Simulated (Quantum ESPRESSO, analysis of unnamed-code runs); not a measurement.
Records of electronic-structure calculations.

## SiO2 (P4_2/mnm):H_i (+1), modes by finite differences (Quantum ESPRESSO)

The cell holds 97 atoms: 32 Si, 64 O and 1 H. Cell: a = 9.957 Å, b = 9.957 Å, c = 11.868 Å, α = 53.4°, β = 53.4°, γ = 73.2°. It derives from SiO2. Nearest the centre at fractional (0.402, 0.706, 0.446): O81 at 0.99 Å, H97 at 1.46 Å, Si28 at 1.53 Å, O44 at 1.74 Å, O30 at 1.75 Å, Si85 at 1.98 Å, O22 at 2.03 Å, Si39 at 2.26 Å. The cell carries charge +1.

| Item | Value |
| --- | --- |
| method | Quantum ESPRESSO plane-wave DFT, PBEsol, GBRV 1.5 PBEsol potentials; relaxation of all atoms of a defect supercell at fixed charge in a uniform background (and 2 further levels or steps) |
| program | Quantum ESPRESSO 7.5 and analysis of the unnamed code runs 0.2.0 |
| settings of one run | cutoff 612.256 eV, 264 bands, valence O: 6.0, Si: 4.0, H: 1.0 e, potential kinds O: us, Si: us, H: us |
| cost | 31 runs, 63 min in all on 4 MPI ranks of Arm Neoverse V1, shared host (the runs of this entry) |
| notes | The cell carries charge +1 in a uniform background. The program’s warnings: negative rho. Limits: harmonic modes at zero temperature, one cell at the zone centre, and PBEsol’s own bond lengths, which move frequencies by a few per cent; hydrogen in a bridge or a short hydrogen bond is strongly anharmonic, and modes on the outer displaced atoms depend on the cut. |
| atoms displaced | 5 |
| highest modes | 2935, 1302, 966, 762 cm⁻¹ |
| highest mode lies on | H97, share 0.94 |

The highest mode lies at 2935 cm⁻¹, with a share of 0.94 on H97. In the relaxed cell the nearest neighbours of H97 are O81 at 1.03 Å, O36 at 1.77 Å and O79 at 2.02 Å.

[Hosts, paths, dates, database ids (printed as entryN), source tags and the programs' standing remarks are cut or masked in the printed files.]
